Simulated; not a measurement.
# 1T-MgF2 monolayer in a perpendicular field

Aim: how the 1T-MgF2 monolayer screens a field along its normal, and what the field does to its bands. A positive field points along +c.

Method: plane-wave DFT, PBE-D3(BJ), built-in PAW, in the first sound run; inputs show where later runs differ.

## Step 1: The starting structure

The cell holds 3 atoms: 2 F and 1 Mg. Its edges and angles: a = 3.100 Å, b = 3.100 Å, c = 34.589 Å, α = 90.0°, β = 90.0°, γ = 120.0°. Vacuum lies along c.

## Step 2: Relaxation

The starting cell is a guess, so the in-plane lattice and the atoms are relaxed first, with the slab cut off from its images along the normal.

input.yaml

```yaml
crystal:
  lattice:
    - [3.1, 0.0, 0.0]
    - [-1.55, 2.6846787517, 0.0]
    - [0.0, 0.0, 34.5888543835]
  atoms:
    - { symbol: F, position: [0.6666666667, 0.3333333333, 0.4741411733] }
    - { symbol: Mg, position: [0.0, 0.0, 0.5] }
    - { symbol: F, position: [0.3333333333, 0.6666666667, 0.5258588267] }
  periodic: [true, true, false]
kpoints:
  mp_grid: { grid: [12, 12, 1] }
hamiltonian:
  xc: pbe
  dispersion: d3bj
scf:
  occupations: { method: fermi_dirac, width: 0.05 }
  convergence: { dr2_threshold: 1.0e-09 }
relax:
  f_tol: 0.004
  max_steps: 90
  cell: {}
output:
  write_potential: true
  write_density: true
  volumetric_format: npy
```

On the command line:

```console
> dft run input.yaml --threads 2 --pin off --max-ram 3072MiB --backend cpu --events-out ev --progress --plain --runs-dir out
```

Numbers of over 12 decimals in the logs are rounded to 6 here.

The log of the run:

```text
Warning: relax.cell: scf.convergence.dr2_threshold = 1e-9 eV is looser than the 2.15862920333e-10 eV advised for a relaxation that steers and ends on the stress (1e-10 eV for each atom of the cell: 3, times the square of relax.cell.stress_2d_tol = 0.05 N/m over 11.8 Å (the atoms' height at the walk's start and 5 Å past either face), 4.241e-2 GPa, over a crystal's default 0.05). What an SCF threshold leaves in a stress goes as its square root, and in the free energy as the threshold itself, and one threshold admits the most on a small cell: [figures from the program's tests cut] Set scf.convergence.dr2_threshold to 2.15862920333e-10 eV or tighter. [rest of the remark cut]
Engine: dft, x86_64-unknown-linux-gnu
Pseudopotentials: kind: paw
Pseudopotential: F, paw, valence charge 7, recommended cutoff 420 eV (normal), F.paw
Pseudopotential: Mg, paw, valence charge 10, recommended cutoff 420 eV (normal), Mg.paw
Functional definition: PBE
  parameter kappa = 0.804
  parameter beta = 0.066725
  exchange = pbe_x(kappa = kappa, mu = beta*pi^2/3)
  correlation = pbe_c(beta = beta)
Crystal: 3 atoms, lattice volume = 287.866 Å³
Basis set: ecut = 420 eV, 5587 PW (Γ), exchange–correlation on 48×48×480 points (8 copies of the dense FFT grid, shifted against one another)
Bands: 16, of which v1, the nominal top of the filled ones, is band 12 counted from 1 (11 counted from 0)
Symmetry: 12 space group operations
Space group: P-3m1 (ITA 164), of the structure as read, at distance tolerance 6.6e-5 Å
k-points: 19 of 144
Non-local potential: F, projectors of the file, l = 0: 2, l = 1: 2, l = 2: 1
Non-local potential: Mg, projectors of the file, l = 0: 3, l = 1: 2, l = 2: 1
PAW form: soft (Blöchl's): semilocal exchange-correlation on the pseudo side does not see the compensation charge
PAW one-centre angular grid: F, 110 points (default); XC on 64 Gauss nodes
PAW one-centre angular grid: Mg, 110 points (default); XC on 64 Gauss nodes
Initial density: superposition of atomic densities (neutral atoms: chi_scale 0, normalization atom), corrected by the library's trained network
Initial wavefunctions: pseudopotential atomic-orbital guess
Functional: x = pbe(κ = 0.804, μ = 0.219515), c = pbe(β = 0.066725)
SCF iter   1: F=—  HF=-3545.455622 eV  |F-HF|=—  |Δ(HF+E_count)|=         —  Δρ=5.52e-4  dr2=1.62e-3  ethr=1.77e-3  ⟨swp⟩=8.4  Hψ=2025  notcnv=0
preconditioner: auto → Resta (q_TF=auto, 1.803 Å⁻¹)  ε∞=1.3  [insulator: Δε(μ)=7.483 eV  Ē_g=17.444 eV  σ=0.050 eV  W_gap=1.00  n_scr=18 (ndim 8)  ℏωp=8.8 eV  f_vac=0.861  D(μ)=0.00/eV (n_scr^D=0)  ε∞_Penn≈1.3  vacuum switching on, ρ_ref=2.2e-2 e/Å³]
SCF iter   2: F=—  HF=-3545.455670 eV  |F-HF|=—  |Δ(HF+E_count)|=   4.80e-5  Δρ=2.21e-4  dr2=2.48e-4  ethr=6.75e-6  ⟨swp⟩=4.2  Hψ=954  notcnv=0
SCF iter   3: F=—  HF=-3545.455615 eV  |F-HF|=—  |Δ(HF+E_count)|=   5.45e-5  Δρ=6.71e-5  dr2=1.26e-5  ethr=1.03e-6  ⟨swp⟩=2.2  Hψ=499  notcnv=0
SCF iter   4: F=—  HF=-3545.455628 eV  |F-HF|=—  |Δ(HF+E_count)|=   1.31e-5  Δρ=5.83e-5  dr2=5.22e-6  ethr=5.26e-8  ⟨swp⟩=3.0  Hψ=603  notcnv=0
SCF iter   5: F=—  HF=-3545.455631 eV  |F-HF|=—  |Δ(HF+E_count)|=   3.25e-6  Δρ=5.73e-6  dr2=4.13e-8  ethr=2.18e-8  ⟨swp⟩=2.3  Hψ=493  notcnv=0
SCF iter   6: F=—  HF=-3545.455656 eV  |F-HF|=—  |Δ(HF+E_count)|=   2.42e-5  Δρ=1.29e-6  dr2=1.90e-9  ethr=1.72e-10  ⟨swp⟩=3.2  Hψ=644  notcnv=0
SCF iter   7: F=-3545.455656 eV  HF=-3545.455656 eV  |F-HF|=3.07e-10  |Δ(HF+E_count)|=   1.68e-8  Δρ=5.30e-7  dr2=3.28e-10  ethr=4.17e-12  ⟨swp⟩=10.6  Hψ=2054  notcnv=0
SCF 1 converged in 7 iterations: F = -3545.455656 eV  dr2 = 3.28e-10
  greatest PAW one-centre occupation: 1.000 electrons in one spin orbital (limit 2), on the Mg atom at site 1 (counted from 0), in its partial waves of l = 0
relax step   1: F+E_penalty+E_count = -3545.45565566 eV  Δ(F+E_penalty+E_count) = +0.000e0 eV  max|allowed force component| = 5.291e-1 eV/Å  Δτ_max = 0.0000 Å  P = +1.092 N/m  Ω = 287.866 Å³  fix = [c, alpha, beta]  reactions: c +0.000 N/m  (7 SCF iters, accepted)
Crystal: 3 atoms, lattice volume = 285.503 Å³
Basis set: ecut = 420 eV, 5551 PW (Γ), exchange–correlation on 48×48×480 points (8 copies of the dense FFT grid, shifted against one another)
Initial density: handed on by an earlier stage of this run
Initial wavefunctions: those handed on with the density
iter 1 solved again at ethr=3.53e-5 eV; its pass at ethr=3.10e-3 eV (dr2=8.47e-3 eV) is discarded
SCF iter   1: F=—  HF=-3545.482681 eV  |F-HF|=—  |Δ(HF+E_count)|=         —  Δρ=1.50e-3  dr2=8.61e-3  ethr=3.53e-5  ⟨swp⟩=2.5  Hψ=2096  notcnv=0
preconditioner: auto → Resta (q_TF=auto, 1.806 Å⁻¹)  ε∞=1.3  [insulator: Δε(μ)=7.511 eV  Ē_g=17.563 eV  σ=0.050 eV  W_gap=1.00  n_scr=18 (ndim 8)  ℏωp=8.8 eV  f_vac=0.860  D(μ)=0.00/eV (n_scr^D=0)  ε∞_Penn≈1.3  vacuum switching on, ρ_ref=2.2e-2 e/Å³]
SCF iter   2: F=—  HF=-3545.479046 eV  |F-HF|=—  |Δ(HF+E_count)|=   3.63e-3  Δρ=4.81e-4  dr2=6.67e-4  ethr=3.53e-5  ⟨swp⟩=2.3  Hψ=481  notcnv=0
SCF iter   3: F=—  HF=-3545.478807 eV  |F-HF|=—  |Δ(HF+E_count)|=   2.39e-4  Δρ=1.65e-4  dr2=2.70e-5  ethr=2.78e-6  ⟨swp⟩=2.8  Hψ=496  notcnv=0
SCF iter   4: F=—  HF=-3545.478796 eV  |F-HF|=—  |Δ(HF+E_count)|=   1.14e-5  Δρ=6.03e-5  dr2=3.97e-6  ethr=1.13e-7  ⟨swp⟩=2.6  Hψ=519  notcnv=0
SCF iter   5: F=—  HF=-3545.478793 eV  |F-HF|=—  |Δ(HF+E_count)|=   2.54e-6  Δρ=1.94e-5  dr2=3.48e-7  ethr=1.66e-8  ⟨swp⟩=2.7  Hψ=523  notcnv=0
SCF iter   6: F=—  HF=-3545.478822 eV  |F-HF|=—  |Δ(HF+E_count)|=   2.93e-5  Δρ=3.42e-6  dr2=1.06e-8  ethr=1.45e-9  ⟨swp⟩=2.8  Hψ=568  notcnv=0
SCF iter   7: F=-3545.478822 eV  HF=-3545.478822 eV  |F-HF|=1.57e-10  |Δ(HF+E_count)|=   3.03e-8  Δρ=3.28e-7  dr2=1.84e-10  ethr=4.17e-12  ⟨swp⟩=10.5  Hψ=2060  notcnv=0
SCF 2 converged in 7 iterations: F = -3545.478822 eV  dr2 = 1.84e-10
relax step   2: F+E_penalty+E_count = -3545.47882235 eV  Δ(F+E_penalty+E_count) = -2.317e-2 eV  max|allowed force component| = 2.064e-1 eV/Å  Δτ_max = 0.0351 Å  P = +0.698 N/m  Ω = 285.503 Å³  energy of the carried Pulay correction = +1.181e-3 eV  fix = [c, alpha, beta]  reactions: c +0.000 N/m  (7 SCF iters, accepted)
Crystal: 3 atoms, lattice volume = 285.490 Å³
iter 1 solved again at ethr=1.11e-5 eV; its pass at ethr=3.10e-3 eV (dr2=2.67e-3 eV) is discarded
SCF iter   1: F=—  HF=-3545.484017 eV  |F-HF|=—  |Δ(HF+E_count)|=         —  Δρ=8.50e-4  dr2=2.63e-3  ethr=1.11e-5  ⟨swp⟩=2.7  Hψ=1834  notcnv=0
preconditioner: auto → Resta (q_TF=auto, 1.806 Å⁻¹)  ε∞=1.2  [insulator: Δε(μ)=7.511 eV  Ē_g=17.618 eV  σ=0.050 eV  W_gap=1.00  n_scr=18 (ndim 8)  ℏωp=8.8 eV  f_vac=0.860  D(μ)=0.00/eV (n_scr^D=0)  ε∞_Penn≈1.2  vacuum switching on, ρ_ref=2.3e-2 e/Å³]
SCF iter   2: F=—  HF=-3545.482892 eV  |F-HF|=—  |Δ(HF+E_count)|=   1.12e-3  Δρ=2.52e-4  dr2=1.89e-4  ethr=1.10e-5  ⟨swp⟩=2.2  Hψ=476  notcnv=0
SCF iter   3: F=—  HF=-3545.482821 eV  |F-HF|=—  |Δ(HF+E_count)|=   7.09e-5  Δρ=1.28e-4  dr2=2.11e-5  ethr=7.87e-7  ⟨swp⟩=2.9  Hψ=530  notcnv=0
SCF iter   4: F=—  HF=-3545.482808 eV  |F-HF|=—  |Δ(HF+E_count)|=   1.34e-5  Δρ=3.75e-5  dr2=8.28e-7  ethr=8.78e-8  ⟨swp⟩=2.3  Hψ=472  notcnv=0
SCF iter   5: F=—  HF=-3545.482837 eV  |F-HF|=—  |Δ(HF+E_count)|=   2.95e-5  Δρ=4.06e-6  dr2=2.38e-8  ethr=3.45e-9  ⟨swp⟩=2.6  Hψ=572  notcnv=0
SCF iter   6: F=-3545.482837 eV  HF=-3545.482837 eV  |F-HF|=4.52e-10  |Δ(HF+E_count)|=   2.92e-8  Δρ=4.53e-7  dr2=2.90e-10  ethr=4.17e-12  ⟨swp⟩=8.6  Hψ=2279  notcnv=0
SCF 3 converged in 6 iterations: F = -3545.482837 eV  dr2 = 2.90e-10
relax step   3: F+E_penalty+E_count = -3545.48283718 eV  Δ(F+E_penalty+E_count) = -4.015e-3 eV  max|allowed force component| = 1.939e-2 eV/Å  Δτ_max = 0.0179 Å  P = +0.277 N/m  Ω = 285.490 Å³  energy of the carried Pulay correction = +1.187e-3 eV  fix = [c, alpha, beta]  reactions: c +0.000 N/m  (6 SCF iters, accepted)
[...]
relax step   4: F+E_penalty+E_count = -3545.48260613 eV  Δ(F+E_penalty+E_count) = +2.310e-4 eV  max|allowed force component| = 1.528e-3 eV/Å  Δτ_max = 0.0002 Å  P = +0.052 N/m  Ω = 286.606 Å³  energy of the carried Pulay correction = +6.282e-4 eV  fix = [c, alpha, beta]  reactions: c +0.000 N/m  (6 SCF iters, accepted)
[...]
relax step   5: F+E_penalty+E_count = -3545.48246693 eV  Δ(F+E_penalty+E_count) = +1.392e-4 eV  max|allowed force component| = 7.615e-5 eV/Å  Δτ_max = 0.0008 Å  P = +0.006 N/m  Ω = 286.920 Å³  energy of the carried Pulay correction = +4.714e-4 eV  fix = [c, alpha, beta]  reactions: c +0.000 N/m  (5 SCF iters, accepted)
Initial wavefunctions: pseudopotential atomic-orbital guess (no wavefunctions were taken with the density)
iter 1 solved again at ethr=6.75e-8 eV; its pass at ethr=3.10e-3 eV (dr2=1.62e-5 eV) is discarded
SCF iter   1: F=—  HF=-3545.481984 eV  |F-HF|=—  |Δ(HF+E_count)|=         —  Δρ=1.33e-5  dr2=7.01e-8  ethr=6.75e-8  ⟨swp⟩=6.3  Hψ=3584  notcnv=0
preconditioner: auto → Resta (q_TF=auto, 1.804 Å⁻¹)  ε∞=1.2  [insulator: Δε(μ)=7.501 eV  Ē_g=17.662 eV  σ=0.050 eV  W_gap=1.00  n_scr=18 (ndim 8)  ℏωp=8.8 eV  f_vac=0.860  D(μ)=0.00/eV (n_scr^D=0)  ε∞_Penn≈1.2  vacuum switching on, ρ_ref=2.3e-2 e/Å³]
SCF iter   2: F=—  HF=-3545.482004 eV  |F-HF|=—  |Δ(HF+E_count)|=   2.00e-5  Δρ=5.78e-6  dr2=1.70e-8  ethr=2.92e-10  ⟨swp⟩=3.3  Hψ=681  notcnv=0
SCF iter   3: F=—  HF=-3545.482004 eV  |F-HF|=—  |Δ(HF+E_count)|=   1.75e-8  Δρ=2.29e-6  dr2=3.33e-9  ethr=7.10e-11  ⟨swp⟩=2.3  Hψ=454  notcnv=0
SCF iter   4: F=-3545.482004 eV  HF=-3545.482004 eV  |F-HF|=4.91e-11  |Δ(HF+E_count)|=   1.14e-9  Δρ=2.90e-7  dr2=8.60e-11  ethr=4.17e-12  ⟨swp⟩=16.0  Hψ=2507  notcnv=0
SCF 6 converged in 4 iterations: F = -3545.482004 eV  dr2 = 8.60e-11
relax step   6: F+E_penalty+E_count = -3545.48200383 eV  Δ(F+E_penalty+E_count) = +4.631e-4 eV  max|allowed force component| = 1.128e-4 eV/Å  Δτ_max = 0.0000 Å  P = -0.008 N/m  Ω = 286.920 Å³  fix = [c, alpha, beta]  reactions: c -0.000 N/m  stress off target by 8.05e-3 N/m on what of the cell is left free  SCF on the basis re-selected at this cell (its energy is not comparable with the rows above)  (4 SCF iters)
basis re-selected at this cell: Δ(F+E_penalty+E_count) = +4.631e-4 eV, ΔP = -0.014 N/m vs the last step (what re-selecting the basis moved, of the pressure what is left beyond the Pulay correction that the steps carried, after the strain that the cell walked since its last selection, with what the two solves' SCF thresholds leave and, on support functions, any second-order correction that the steps lacked; it is no m [...]
WARN: The input density's exchange-correlation potential varies sharply where the density is thin. Do not read a vacuum level from v_tot or v_xc, or from such a field of the output density. On a cell that repeats whose density bears no net charge and no dipole along the vacuum's axis use v_es (v_loc + v_h of the components); under efield.dipole_correction with no amplitude use v_es + v_field, which holds any external [...]
SCF converged after 4 iterations
Free energy (F): -3545.482004 eV
Harris-Foulkes:  -3545.482004 eV  (|F-HF|=4.91e-11)
Internal energy: -3545.482004 eV  (E = F + TS)
E sigma→0 (E₀):  -3545.482004 eV
Fermi energy:    -5.936145 eV
--- Per-component energies (eV) ---
  E_band       = -694.263311
  E_kinetic    = 492.617383
  E_local      = -50925.750707  (includes V_loc(G=0)·N_el)
  E_nonlocal   = 241.653492
  E_hartree    = 24950.717121
  E_xc         = -190.161413
  E_vxc        = -243.976302  (∫ρ·V_xc dr)
  E_paw        = -693.711151  (= ΣΔE_a)
  E_vpaw       = -160.245574  (= ΣTr[D̂ρ^β])
  E_aug_tail   = 0.004182  (compensation charges beyond the density's cutoff)
  E_ewald      = 22579.389846
  E_disp       = -0.240757  (pairwise vdW)
  E_smearing   = -0.000000  (= −TS)
  E_closure    = -0.000000  (closes the sum)
  Σ components = -3545.482004   (vs F -3545.482004, Δ=0.00e0)
--- Forces (eV/Å), atoms counted from 1 ---
  atom   1  F      0.00000000    -0.00000000     0.00011279
  atom   2  Mg     0.00000000     0.00000000     0.00000000
  atom   3  F      0.00000000     0.00000000    -0.00011279
  max |Σ_I F_I| component: 0.00e0 eV/Å
--- 2D stress c σ (N/m, compression-positive) ---
       -0.008054       0.000000      -0.000000
       -0.000000      -0.008054       0.000000
       -0.000000       0.000000      -0.000000
  P = ½ c Tr σ = -0.0081 N/m
--- Band table (eV; the first three rows and the last of 19) ---
  k-point 0: bands = [... 8 lower, -10.7978, -10.1610, -10.1610, -10.0184, -2.2794, -0.7562 (-0.7562°), 0.0514, 0.1735]
  k-point 1: bands = [... 8 lower, -10.8226, -10.2663, -10.1740, -9.9376, -2.0455, -0.6152 (-0.6152°), 0.1991, 0.3194]
  k-point 2: bands = [... 8 lower, -10.8888, -10.4849, -10.2102, -9.8257, -1.4073 (-1.4073°), -0.1977 (-0.1977°), 0.6406, 0.7559]
  k-point 18: bands = [... 8 lower, -11.9348, -10.8288, -10.0454, -10.0454, 3.8588, 4.3835, 4.3835, 4.6918]
  ° read free of the cell's end (the report's vacuum.weakly_bound_levels)
--- Relaxed structure (5 steps of the walk, 5 accepted, 1 SCFs on fresh bases) ---
  F+E_penalty+E_count = -3545.48200383 eV   max|allowed force component| = 1.128e-4 eV/Å   (the final SCF, on the basis selected at the relaxed cell)
  cell:  # Å, volume = 286.9201 Å³
    - [3.094903, 0, 0]
    - [-1.547452, 2.680265, 0]
    - [0, 0, 34.5888543835]
  atoms:
    - { symbol: F, position: [0.666667, 0.333333, 0.472638] }
    - { symbol: Mg, position: [0, 0, 0.500000] }
    - { symbol: F, position: [0.333333, 0.666667, 0.527362] }
```

The job ended after 22 s (2 threads of AMD EPYC 7B13 (Zen 3), shared host; peak memory 0.56 GiB; 24 s of CPU time).

The steps of the relaxation:

| step | energy less that of the first step (eV) | largest force component (eV/Å) | volume (Å³) |
| --- | --- | --- | --- |
| 1 | 0.0000 | 0.5291 | 287.87 |
| 2 | -0.0232 | 0.2064 | 285.50 |
| 3 | -0.0272 | 0.0194 | 285.49 |
| 4 | -0.0269 | 0.0015 | 286.61 |
| 5 | -0.0268 | 0.0001 | 286.92 |
| 6* | -0.0263 | 0.0001 | 286.92 |

Relaxation steps marked * repeat the geometry before them on a plane-wave basis chosen anew for their cell, so energy and pressure can jump there.

The run keeps the 12 symmetry operations that it works with, so distortions that break them were not tested.

| cell as run | before | after | change |
| --- | --- | --- | --- |
| a (Å) | 3.100 | 3.095 | -0.2 % |
| b (Å) | 3.100 | 3.095 | -0.2 % |

The atoms that moved most (Å, along periodic axes as changes of fractional coordinates times the final cell, across vacuum about the mean position):

| atom | dx | dy | dz | length |
| --- | --- | --- | --- | --- |
| F1 | 0.000 | 0.000 | -0.052 | 0.052 |
| F3 | 0.000 | 0.000 | 0.052 | 0.052 |

Final coordinates:

```xyz
3
Lattice="3.0949 0.0000 0.0000 -1.5475 2.6803 0.0000 0.0000 0.0000 34.5889" Properties=species:S:1:pos:R:3
F     1.5475    0.8934   16.3480
Mg    0.0000    0.0000   17.2944
F     0.0000    1.7868   18.2408
```

This step gave:

- gap on the k-mesh: 7.501 eV

The lattice constant a goes from 3.100 to 3.095 Å.

(Part 1 of 4 ends here.)

[Logs are printed without paths, hosts, clocks, repeated set-up lines and the standing remarks that a program may print on its own settings, such as how far it seeks lower states.]

[Hosts, paths, dates, database ids (printed as entryN), source tags and the programs' standing remarks are cut or masked in the printed files.]

[Maps of the electrostatic potential energy from the program leave out the sawtooth potential of an applied field or a dipole correction, so their vacuum need not be flat; planar profiles and work functions include it.]
